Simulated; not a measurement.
# Simulated STM of V(100)-c(2x2)-Na, hollow site

Aim: Tersoff-Hamann images and vacuum spectra of V(100)-c(2x2)-Na, hollow site.

Main program and level: unnamed code; plane-wave DFT, PBE, built-in PAW, in the first sound run; inputs show where later runs differ.

### 1. The structure

The cell holds 11 atoms: 10 V and 1 Na. Cell: a = 4.271 Å, b = 4.271 Å, c = 25.494 Å, α = 90.0°, β = 90.0°, γ = 90.0°. Vacuum lies along c.

### 2. Relaxation

The structure is relaxed first, because levels and dipoles at a surface follow the positions of the outer atoms.

Contents of input.yaml:

```yaml
crystal:
  lattice:
    - [4.2709249584, 0.0, 0.0]
    - [0.0, 4.2709249584, 0.0]
    - [0.0, 0.0, 25.4941686984]
  atoms:
    - { symbol: V, position: [0.0, 0.0, 0.3334095769] }
    - { symbol: V, position: [0.5, 0.5, 0.3334095769] }
    - { symbol: V, position: [0.0, 0.5, 0.3926388077] }
    - { symbol: V, position: [0.5, 0.0, 0.3926388077] }
    - { symbol: V, position: [0.0, 0.0, 0.4518680384] }
    - { symbol: V, position: [0.5, 0.5, 0.4518680384] }
    - { symbol: V, position: [0.0, 0.5, 0.5110972691] }
    - { symbol: V, position: [0.5, 0.0, 0.5110972691] }
    - { symbol: V, position: [0.0, 0.0, 0.5703264998] }
    - { symbol: V, position: [0.5, 0.5, 0.5703264998] }
    - { symbol: Na, position: [0.5, 0.0, 0.6665904231] }
kpoints:
  mp_grid: { grid: [7, 7, 1] }
hamiltonian:
  xc: pbe
scf:
  occupations: { method: fermi_dirac, width: 0.1 }
  convergence: { dr2_threshold: 1.0e-08 }
efield:
  axis: 3
  dipole_correction: true
  ramp_position: 0.97
  ramp_width: 0.06
relax:
  f_tol: 0.015
  max_steps: 90
  constraints: [{ sites: [0, 1, 2, 3] }]
output:
  write_potential: true
  write_density: true
  volumetric_format: npy
```

The run is started by

```console
$ dft run input.yaml --threads 4 --pin off --max-ram 6144MiB --backend cpu --events-out ev --progress --plain --runs-dir out
```

Numbers of over 12 decimals in the logs are rounded to 6 here.

Output:

```text
Engine: dft, x86_64-unknown-linux-gnu
Pseudopotentials: kind: paw
Pseudopotential: V, paw, valence charge 13, recommended cutoff 420 eV (normal), V.paw
Pseudopotential: Na, paw, valence charge 9, recommended cutoff 420 eV (normal), Na.paw
Functional definition: PBE
  parameter kappa = 0.804
  parameter beta = 0.066725
  exchange = pbe_x(kappa = kappa, mu = beta*pi^2/3)
  correlation = pbe_c(beta = beta)
Crystal: 11 atoms, lattice volume = 465.034 Å³
Basis set: ecut = 420 eV, 9029 PW (Γ), exchange–correlation on 60×60×360 points (8 copies of the dense FFT grid, shifted against one another)
Bands: 84, of which v1, the nominal top of the filled ones, is band 70 counted from 1 (69 counted from 0)
Symmetry: 8 space group operations
Space group: P4mm (ITA 99), of the structure as read, at distance tolerance 7.7e-5 Å
k-points: 10 of 49
Non-local potential: V, projectors of the file, l = 0: 3, l = 1: 2, l = 2: 3, l = 3: 1
Non-local potential: Na, projectors of the file, l = 0: 3, l = 1: 2, l = 2: 1
PAW form: soft (Blöchl's): semilocal exchange-correlation on the pseudo side does not see the compensation charge
PAW one-centre angular grid: V, 590 points (default); XC on 64 Gauss nodes
PAW one-centre angular grid: Na, 110 points (default); XC on 64 Gauss nodes
Initial density: superposition of atomic densities (neutral atoms: chi_scale 0, normalization atom), corrected by the library's trained network
Initial wavefunctions: pseudopotential atomic-orbital guess
Functional: x = pbe(κ = 0.804, μ = 0.219515), c = pbe(β = 0.066725)
SCF iter   1: F=—  HF=-30605.117400 eV  |F-HF|=—  |Δ(HF+E_count)|=         —  Δρ=8.24e-3  dr2=5.09e-1  ethr=1.77e-3  p=0.171 e·Å  D=6.64e-2 V/Å  ΔV_dip=-1.69 eV  dr2_dipole=7.46e-2  V_vac-E_F(+/−)=2.16/3.85 eV  ⟨swp⟩=8.6  Hψ=3441  notcnv=0
efield: sawtooth ramp at fractional position 0.9700 (set: `efield.ramp_position`, or a place that a band, a saddle search or an elastic batch's reference lends), width 0.0600; the density the first Hamiltonian is built on has a dipole p = 0.171 e·Å; the dipole correction subtracts the counter field D = 6.64e-2 V/Å, which shifts the + side's vacuum level by -1.69 eV against the − side's; the planar-averaged density in the ramp window peaks in size at 4.1e-5 e/Å³
preconditioner: auto → LDOS  [metal: Δε(μ)=0.006 eV  Ē_g=2.437 eV  σ=0.100 eV  W_gap=0.01  n_scr=98 (ndim 8)  ℏωp=12.3 eV  f_vac=0.571  D(μ)=18.03/eV (n_scr^D=140)  β→1.0]
SCF iter   2: F=—  HF=-30605.104583 eV  |F-HF|=—  |Δ(HF+E_count)|=   1.28e-2  Δρ=5.24e-3  dr2=1.14e-1  ethr=3.66e-4  p=0.153 e·Å  D=5.96e-2 V/Å  ΔV_dip=-1.52 eV  dr2_dipole=1.72e-4  V_vac-E_F(+/−)=2.27/3.79 eV  ⟨swp⟩=3.5  Hψ=1438  notcnv=0
SCF iter   3: F=—  HF=-30605.094522 eV  |F-HF|=—  |Δ(HF+E_count)|=   1.01e-2  Δρ=2.23e-3  dr2=3.28e-2  ethr=8.20e-5  p=0.155 e·Å  D=6.04e-2 V/Å  ΔV_dip=-1.54 eV  dr2_dipole=3.13e-7  V_vac-E_F(+/−)=2.26/3.80 eV  ⟨swp⟩=2.8  Hψ=1524  notcnv=0
SCF iter   4: F=—  HF=-30605.092633 eV  |F-HF|=—  |Δ(HF+E_count)|=   1.89e-3  Δρ=5.74e-4  dr2=2.07e-3  ethr=2.36e-5  p=0.158 e·Å  D=6.13e-2 V/Å  ΔV_dip=-1.56 eV  dr2_dipole=4.83e-6  V_vac-E_F(+/−)=2.25/3.81 eV  ⟨swp⟩=2.0  Hψ=986  notcnv=0
SCF iter   5: F=—  HF=-30605.092555 eV  |F-HF|=—  |Δ(HF+E_count)|=   7.89e-5  Δρ=1.71e-4  dr2=2.49e-4  ethr=1.49e-6  p=0.160 e·Å  D=6.22e-2 V/Å  ΔV_dip=-1.59 eV  dr2_dipole=1.90e-7  V_vac-E_F(+/−)=2.24/3.82 eV  ⟨swp⟩=2.3  Hψ=1167  notcnv=0
SCF iter   6: F=—  HF=-30605.092555 eV  |F-HF|=—  |Δ(HF+E_count)|=   8.00e-7  Δρ=6.87e-5  dr2=4.33e-5  ethr=1.79e-7  p=0.162 e·Å  D=6.29e-2 V/Å  ΔV_dip=-1.60 eV  dr2_dipole=9.65e-6  V_vac-E_F(+/−)=2.23/3.83 eV  ⟨swp⟩=2.7  Hψ=1479  notcnv=0
SCF iter   7: F=—  HF=-30605.092689 eV  |F-HF|=—  |Δ(HF+E_count)|=   1.34e-4  Δρ=3.86e-5  dr2=1.16e-5  ethr=3.12e-8  p=0.163 e·Å  D=6.33e-2 V/Å  ΔV_dip=-1.61 eV  dr2_dipole=5.99e-7  V_vac-E_F(+/−)=2.23/3.84 eV  ⟨swp⟩=2.3  Hψ=1147  notcnv=0
SCF iter   8: F=—  HF=-30605.092586 eV  |F-HF|=—  |Δ(HF+E_count)|=   1.03e-4  Δρ=1.25e-5  dr2=1.55e-6  ethr=8.33e-9  p=0.163 e·Å  D=6.35e-2 V/Å  ΔV_dip=-1.62 eV  dr2_dipole=2.51e-7  V_vac-E_F(+/−)=2.22/3.84 eV  ⟨swp⟩=2.3  Hψ=1111  notcnv=0
SCF iter   9: F=—  HF=-30605.092587 eV  |F-HF|=—  |Δ(HF+E_count)|=   4.26e-7  Δρ=3.91e-6  dr2=1.81e-7  ethr=1.12e-9  p=0.164 e·Å  D=6.36e-2 V/Å  ΔV_dip=-1.62 eV  dr2_dipole=1.89e-8  V_vac-E_F(+/−)=2.22/3.85 eV  ⟨swp⟩=2.5  Hψ=1202  notcnv=0
SCF iter  10: F=—  HF=-30605.092587 eV  |F-HF|=—  |Δ(HF+E_count)|=   4.48e-8  Δρ=1.61e-6  dr2=2.05e-8  ethr=1.30e-10  p=0.164 e·Å  D=6.36e-2 V/Å  ΔV_dip=-1.62 eV  dr2_dipole=1.56e-10  V_vac-E_F(+/−)=2.22/3.85 eV  ⟨swp⟩=2.4  Hψ=1136  notcnv=0
SCF iter  11: F=-30605.092587 eV  HF=-30605.092587 eV  |F-HF|=2.85e-9  |Δ(HF+E_count)|=   1.09e-8  Δρ=7.94e-7  dr2=3.82e-9  ethr=7.19e-12  p=0.164 e·Å  D=6.37e-2 V/Å  ΔV_dip=-1.62 eV  dr2_dipole=1.08e-10  V_vac-E_F(+/−)=2.22/3.85 eV  ⟨swp⟩=11.1  Hψ=5481  notcnv=0
SCF 1 converged in 11 iterations: F = -30605.092587 eV  dr2 = 3.82e-9
  greatest PAW one-centre occupation: 1.000 electrons in one spin orbital (limit 2), on the V atom at site 6 (counted from 0), in its partial waves of l = 0
relax step   1: F+E_penalty+E_count = -30605.09258681 eV  Δ(F+E_penalty+E_count) = +0.000e0 eV  max|allowed force component| = 1.173e0 eV/Å  Δτ_max = 0.0000 Å  (11 SCF iters, accepted)
Initial density: handed on by an earlier stage of this run
Initial wavefunctions: those handed on with the density
SCF iter   1: F=—  HF=-30605.638780 eV  |F-HF|=—  |Δ(HF+E_count)|=         —  Δρ=2.00e-2  dr2=6.15e0  ethr=3.10e-3  p=0.164 e·Å  D=6.37e-2 V/Å  ΔV_dip=-1.62 eV  dr2_dipole=3.23e-3  V_vac-E_F(+/−)=2.30/3.92 eV  ⟨swp⟩=3.6  Hψ=1838  notcnv=0
efield: sawtooth ramp at fractional position 0.9700 (set: `efield.ramp_position`, or a place that a band, a saddle search or an elastic batch's reference lends), width 0.0600; the density the first Hamiltonian is built on has a dipole p = 0.164 e·Å; the dipole correction subtracts the counter field D = 6.37e-2 V/Å, which shifts the + side's vacuum level by -1.62 eV against the − side's; the planar-averaged density in the ramp window peaks in size at 2.3e-6 e/Å³
preconditioner: auto → LDOS  [metal: Δε(μ)=0.039 eV  Ē_g=2.589 eV  σ=0.100 eV  W_gap=0.10  n_scr=98 (ndim 8)  ℏωp=12.3 eV  f_vac=0.570  D(μ)=13.84/eV (n_scr^D=114)  β→1.0]
SCF iter   2: F=—  HF=-30605.441673 eV  |F-HF|=—  |Δ(HF+E_count)|=   1.97e-1  Δρ=1.35e-2  dr2=1.81e0  ethr=3.10e-3  p=0.160 e·Å  D=6.22e-2 V/Å  ΔV_dip=-1.59 eV  dr2_dipole=5.01e-2  V_vac-E_F(+/−)=2.26/3.84 eV  ⟨swp⟩=2.6  Hψ=1243  notcnv=0
[...]
SCF iter  10: F=-30605.399765 eV  HF=-30605.399765 eV  |F-HF|=3.42e-9  |Δ(HF+E_count)|=   1.75e-8  Δρ=5.83e-7  dr2=3.39e-9  ethr=1.11e-12  p=0.155 e·Å  D=6.04e-2 V/Å  ΔV_dip=-1.54 eV  dr2_dipole=8.95e-10  V_vac-E_F(+/−)=2.30/3.84 eV  ⟨swp⟩=8.0  Hψ=5706  notcnv=0
SCF 3 converged in 10 iterations: F = -30605.399765 eV  dr2 = 3.39e-9
  greatest PAW one-centre occupation: 1.000 electrons in one spin orbital (limit 2), on the V atom at site 2 (counted from 0), in its partial waves of l = 0
relax step   3: F+E_penalty+E_count = -30605.39976513 eV  Δ(F+E_penalty+E_count) = -3.380e-2 eV  max|allowed force component| = 1.616e-1 eV/Å  Δτ_max = 0.0790 Å  (10 SCF iters, accepted)
[...]
relax step   4: F+E_penalty+E_count = -30605.40276839 eV  Δ(F+E_penalty+E_count) = -3.003e-3 eV  max|allowed force component| = 2.641e-2 eV/Å  Δτ_max = 0.0207 Å  (9 SCF iters, accepted)
[...]
relax step   5: F+E_penalty+E_count = -30605.40287854 eV  Δ(F+E_penalty+E_count) = -1.102e-4 eV  max|allowed force component| = 2.413e-2 eV/Å  Δτ_max = 0.0100 Å  (8 SCF iters, accepted)
SCF iter   1: F=—  HF=-30605.403182 eV  |F-HF|=—  |Δ(HF+E_count)|=         —  Δρ=7.28e-4  dr2=9.72e-3  ethr=8.92e-5  p=0.156 e·Å  D=6.06e-2 V/Å  ΔV_dip=-1.54 eV  dr2_dipole=5.22e-4  V_vac-E_F(+/−)=2.29/3.84 eV  ⟨swp⟩=1.4  Hψ=1059  notcnv=0
efield: sawtooth ramp at fractional position 0.9700 (set: `efield.ramp_position`, or a place that a band, a saddle search or an elastic batch's reference lends), width 0.0600; the density the first Hamiltonian is built on has a dipole p = 0.156 e·Å; the dipole correction subtracts the counter field D = 6.06e-2 V/Å, which shifts the + side's vacuum level by -1.54 eV against the − side's; the planar-averaged density in the ramp window peaks in size at 4.4e-6 e/Å³
preconditioner: auto → LDOS  [metal: Δε(μ)=0.034 eV  Ē_g=2.553 eV  σ=0.100 eV  W_gap=0.09  n_scr=98 (ndim 8)  ℏωp=12.3 eV  f_vac=0.575  D(μ)=13.97/eV (n_scr^D=114)  β→1.0]
SCF iter   2: F=—  HF=-30605.402987 eV  |F-HF|=—  |Δ(HF+E_count)|=   1.95e-4  Δρ=5.00e-4  dr2=3.77e-3  ethr=6.99e-6  p=0.155 e·Å  D=6.05e-2 V/Å  ΔV_dip=-1.54 eV  dr2_dipole=1.90e-4  V_vac-E_F(+/−)=2.29/3.84 eV  ⟨swp⟩=1.2  Hψ=972  notcnv=0
SCF iter   3: F=—  HF=-30605.402908 eV  |F-HF|=—  |Δ(HF+E_count)|=   7.88e-5  Δρ=7.44e-5  dr2=6.30e-5  ethr=2.71e-6  p=0.156 e·Å  D=6.06e-2 V/Å  ΔV_dip=-1.54 eV  dr2_dipole=7.16e-6  V_vac-E_F(+/−)=2.29/3.84 eV  ⟨swp⟩=2.0  Hψ=902  notcnv=0
SCF iter   4: F=—  HF=-30605.403130 eV  |F-HF|=—  |Δ(HF+E_count)|=   2.21e-4  Δρ=1.71e-5  dr2=2.01e-6  ethr=4.53e-8  p=0.156 e·Å  D=6.06e-2 V/Å  ΔV_dip=-1.54 eV  dr2_dipole=1.28e-7  V_vac-E_F(+/−)=2.29/3.84 eV  ⟨swp⟩=2.5  Hψ=1150  notcnv=0
SCF iter   5: F=—  HF=-30605.403001 eV  |F-HF|=—  |Δ(HF+E_count)|=   1.29e-4  Δρ=4.00e-6  dr2=7.76e-8  ethr=1.45e-9  p=0.156 e·Å  D=6.06e-2 V/Å  ΔV_dip=-1.54 eV  dr2_dipole=1.11e-9  V_vac-E_F(+/−)=2.29/3.84 eV  ⟨swp⟩=3.2  Hψ=1574  notcnv=0
SCF iter   6: F=—  HF=-30605.403001 eV  |F-HF|=—  |Δ(HF+E_count)|=   9.05e-8  Δρ=1.40e-6  dr2=1.32e-8  ethr=7.19e-12  p=0.156 e·Å  D=6.06e-2 V/Å  ΔV_dip=-1.54 eV  dr2_dipole=1.54e-12  V_vac-E_F(+/−)=2.29/3.84 eV  ⟨swp⟩=11.7  Hψ=5886  notcnv=0
SCF iter   7: F=-30605.403001 eV  HF=-30605.403001 eV  |F-HF|=7.28e-11  |Δ(HF+E_count)|=   1.17e-8  Δρ=3.98e-7  dr2=1.29e-9  ethr=7.19e-12  p=0.156 e·Å  D=6.06e-2 V/Å  ΔV_dip=-1.54 eV  dr2_dipole=1.16e-14  V_vac-E_F(+/−)=2.29/3.84 eV  ⟨swp⟩=9.9  Hψ=4793  notcnv=0
SCF 6 converged in 7 iterations: F = -30605.403001 eV  dr2 = 1.29e-9
relax step   6: F+E_penalty+E_count = -30605.40300140 eV  Δ(F+E_penalty+E_count) = -1.229e-4 eV  max|allowed force component| = 4.919e-4 eV/Å  Δτ_max = 0.0035 Å  (7 SCF iters, accepted)
NSCF: frozen V_eff on 10 k-points
the band table was solved once a step of the walk had ended and its energy, with any forces and stress, was formed, with the checks that follow a solve (3835 applications of the Hamiltonian). They found nothing against the state; the energy, forces and stress were not computed again (output.eigenvalues in the input reference)
WARN: The output density's exchange-correlation potential varies sharply where the density is thin. Do not read a vacuum level from v_tot or v_xc, or from such a field of the output density. On a cell that repeats whose density bears no net charge and no dipole along the vacuum's axis use v_es (v_loc + v_h of the components); under efield.dipole_correction with no amplitude use v_es + v_field, which holds any externa [...]
SCF converged after 7 iterations
Free energy (F): -30605.403001 eV
Harris-Foulkes:  -30605.403001 eV  (|F-HF|=7.28e-11)
Internal energy: -30604.927484 eV  (E = F + TS)
E sigma→0 (E₀):  -30605.165243 eV
Entropy (-TS):   -0.475518 eV (-43.229 meV/atom)
Fermi energy:    3.150541 eV
Dipole field:    D = 0.060570 V/Å  (p = 0.155662 e·Å, saw-weighted, corrected)
Work function:   Φ+ = 2.2926 eV   Φ− = 3.8368 eV
Levels:          The Fermi level and band energies are counted from a zero that moves with the ramp; work functions are not
--- Per-component energies (eV) ---
  E_band       = -3439.925716
  E_kinetic    = 3468.177078
  E_local      = -197569.813621  (includes V_loc(G=0)·N_el)
  E_nonlocal   = -332.887602
  E_hartree    = 97349.010928
  E_xc         = -1333.732655
  E_vxc        = -1690.628655  (∫ρ·V_xc dr)
  E_paw        = -11392.603841  (= ΣΔE_a)
  E_vpaw       = -2020.804141  (= ΣTr[D̂ρ^β])
  E_aug_tail   = 0.002620  (compensation charges beyond the density's cutoff)
  E_efield     = 0.004714  (sawtooth field / dipole correction)
  E_vefield    = 8.007031  (∫n·V_field dr)
  E_ewald      = 79206.914894
  E_smearing   = -0.475518  (= −TS)
  E_closure    = 0.000000  (closes the sum)
  Σ components = -30605.403001   (vs F -30605.403001, Δ=0.00e0)
--- Forces (eV/Å), atoms counted from 1 ---
  atom   1  V      0.00000000     0.00000000     1.23925965
  atom   2  V      0.00000000    -0.00000000     1.23925965
  atom   3  V     -0.00000000     0.00000000    -1.23257062
  atom   4  V     -0.00000000     0.00000000    -1.24452877
  atom   5  V     -0.00000000    -0.00000000    -0.00049193
  atom   6  V      0.00000000     0.00000000    -0.00049193
  atom   7  V     -0.00000000    -0.00000000    -0.00040218
  atom   8  V      0.00000000    -0.00000000     0.00015811
  atom   9  V      0.00000000     0.00000000    -0.00027779
  atom  10  V     -0.00000000     0.00000000    -0.00027779
  atom  11  Na     0.00000000     0.00000000     0.00039734
  max |Σ_I F_I| component: 3.37e-5 eV/Å
--- Band table (eV; the first three rows and the last of 10) ---
  k-point 0: bands = [... 66 lower, 3.1589, 3.3255, 3.3901, 3.3901, 3.5463, 3.5463, 3.7822, 3.7822, ... 10 higher]
  k-point 1: bands = [... 66 lower, 3.0229, 3.0789, 3.2450, 3.3457, 3.4592, 3.5250, 3.6788, 3.6838, ... 10 higher]
  k-point 2: bands = [... 66 lower, 2.6870, 2.8151, 2.8821, 3.0700, 3.4114, 3.4462, 3.5947, 3.6727, ... 10 higher]
  k-point 9: bands = [... 66 lower, 2.7720, 2.9207, 2.9240, 3.0437, 3.5127, 3.5613, 3.8006, 3.8177, ... 10 higher]
--- Relaxed structure (6 steps of the walk, 6 accepted, 0 SCFs on fresh bases) ---
  F+E_penalty+E_count = -30605.40300140 eV   max|allowed force component| = 4.919e-4 eV/Å
  atoms:
    - { symbol: V, position: [0.0, 0.0, 0.3334095769] }
    - { symbol: V, position: [0.500000, 0.500000, 0.3334095769] }
    - { symbol: V, position: [0.0, 0.500000, 0.3926388077] }
    - { symbol: V, position: [0.500000, 0.0, 0.3926388077] }
    - { symbol: V, position: [-2.2576492365822283e-18, 0, 0.449921] }
    - { symbol: V, position: [0.500000, 0.500000, 0.449921] }
    - { symbol: V, position: [-1.667265837140812e-18, 0.500000, 0.509660] }
    - { symbol: V, position: [0.500000, 0.0, 0.510097] }
    - { symbol: V, position: [-1.2125555885373734e-17, 0, 0.559871] }
    - { symbol: V, position: [0.500000, 0.500000, 0.559871] }
    - { symbol: Na, position: [0.500000, 0, 0.659128] }
```

The job ended after 41 s (4 threads of Intel Xeon Platinum 8559C (Emerald Rapids), shared host; peak memory 1.2 GiB; 2.5 min of CPU time).

This run has no spin polarisation, although V can carry a moment.

Step by step:

```tsv
step	energy less that of the first step (eV)	largest force component (eV/Å)
1	0.0000	1.1728
2	-0.2734	0.4709
3	-0.3072	0.1616
4	-0.3102	0.0264
5	-0.3103	0.0241
6	-0.3104	0.0005
```

Forces are held to the 8 operations that the run works with; a distortion that breaks them can't arise in this run.

The atoms that moved most (Å):

```tsv
atom	dx	dy	dz	length
V9	0.000	0.000	-0.267	0.267
V10	0.000	0.000	-0.267	0.267
Na11	0.000	0.000	-0.190	0.190
V5	0.000	0.000	-0.050	0.050
V6	0.000	0.000	-0.050	0.050
V7	0.000	0.000	-0.037	0.037
V8	0.000	0.000	-0.026	0.026
```

This step gave:

```yaml
energy_at_zero_smearing: -30605.1652 eV
work_function_upper_face: 2.293 eV
work_function_lower_face: 3.837 eV
dipole_along_the_normal: 0.1557 e·Å
step_between_the_vacuum_levels: -1.544 eV
```

The relaxation took 6 steps and lowered the energy by 0.31 eV; the largest force on the free atoms ends at 4.9e-4 eV/Å.

The work function of the upper face is 2.29 eV.

(Continued in part 2 of 3.)

[Logs are printed without paths, hosts, clocks, repeated set-up lines and the standing remarks that a program may print on its own settings, such as how far it seeks lower states.]

[Hosts, paths, dates, database ids (printed as entryN), source tags and the programs' standing remarks are cut or masked in the printed files.]
